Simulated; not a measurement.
The system is Pd wire along [110], 4 atoms a period.

The cell holds 4 atoms: 4 Pd. Cell: a = 10.740 Å, b = 9.586 Å, c = 2.604 Å, α = 90.0°, β = 90.0°, γ = 90.0°. Vacuum lies along a and b. The structure's axis is c.

```xyz
4
Lattice="10.7400 0.0000 0.0000 0.0000 9.5860 0.0000 0.0000 0.0000 2.6041" Properties=species:S:1:pos:R:3
Pd    3.4050    4.7930    0.0000
Pd    7.3350    4.7930    0.0000
Pd    5.3700    3.4169    1.3020
Pd    5.3700    6.1691    1.3020
```

Level of theory: DFT PBE, plane waves, PAW; bands of a perfect wire; PAW set soft_1. Run with cutoff 420 eV, 1×1×31 k-mesh, smearing width 0.05 eV, PAW set soft 1.

**Question.** What does the calculation give for the electronic bands?

An even count of 72 valence electrons could fill 36 bands, but bands overlap in energy here, so the system is a metal. Of the bands kept, 3 cross the Fermi level on this path.

The electronic bands at the labelled points (eV, zero at the Fermi level):

```
  point  band 34  band 35  band 36  band 37  band 38  band 39  band 40  band 41
      Γ    -0.22    -0.01     0.07     0.22     0.24     0.34     1.58     2.42
halfway    -0.58    -0.41    -0.29    -0.16     1.17     1.90     3.21     4.40
      Z    -0.27     0.26     0.30     3.56     4.03     4.20     5.19     7.27
```

Measured cost: 17 s on 4 threads of Arm Neoverse N1, shared host (SCF, bands and DOS, PBE, Pd, 4 atoms, k-mesh 1×1×31, cutoff 420 eV).

[Logs are printed without paths, hosts, clocks, repeated set-up lines and the standing remarks that a program may print on its own settings, such as how far it seeks lower states.]

[Hosts, paths, dates, database ids (printed as entryN), source tags and the programs' standing remarks are cut or masked in the printed files.]
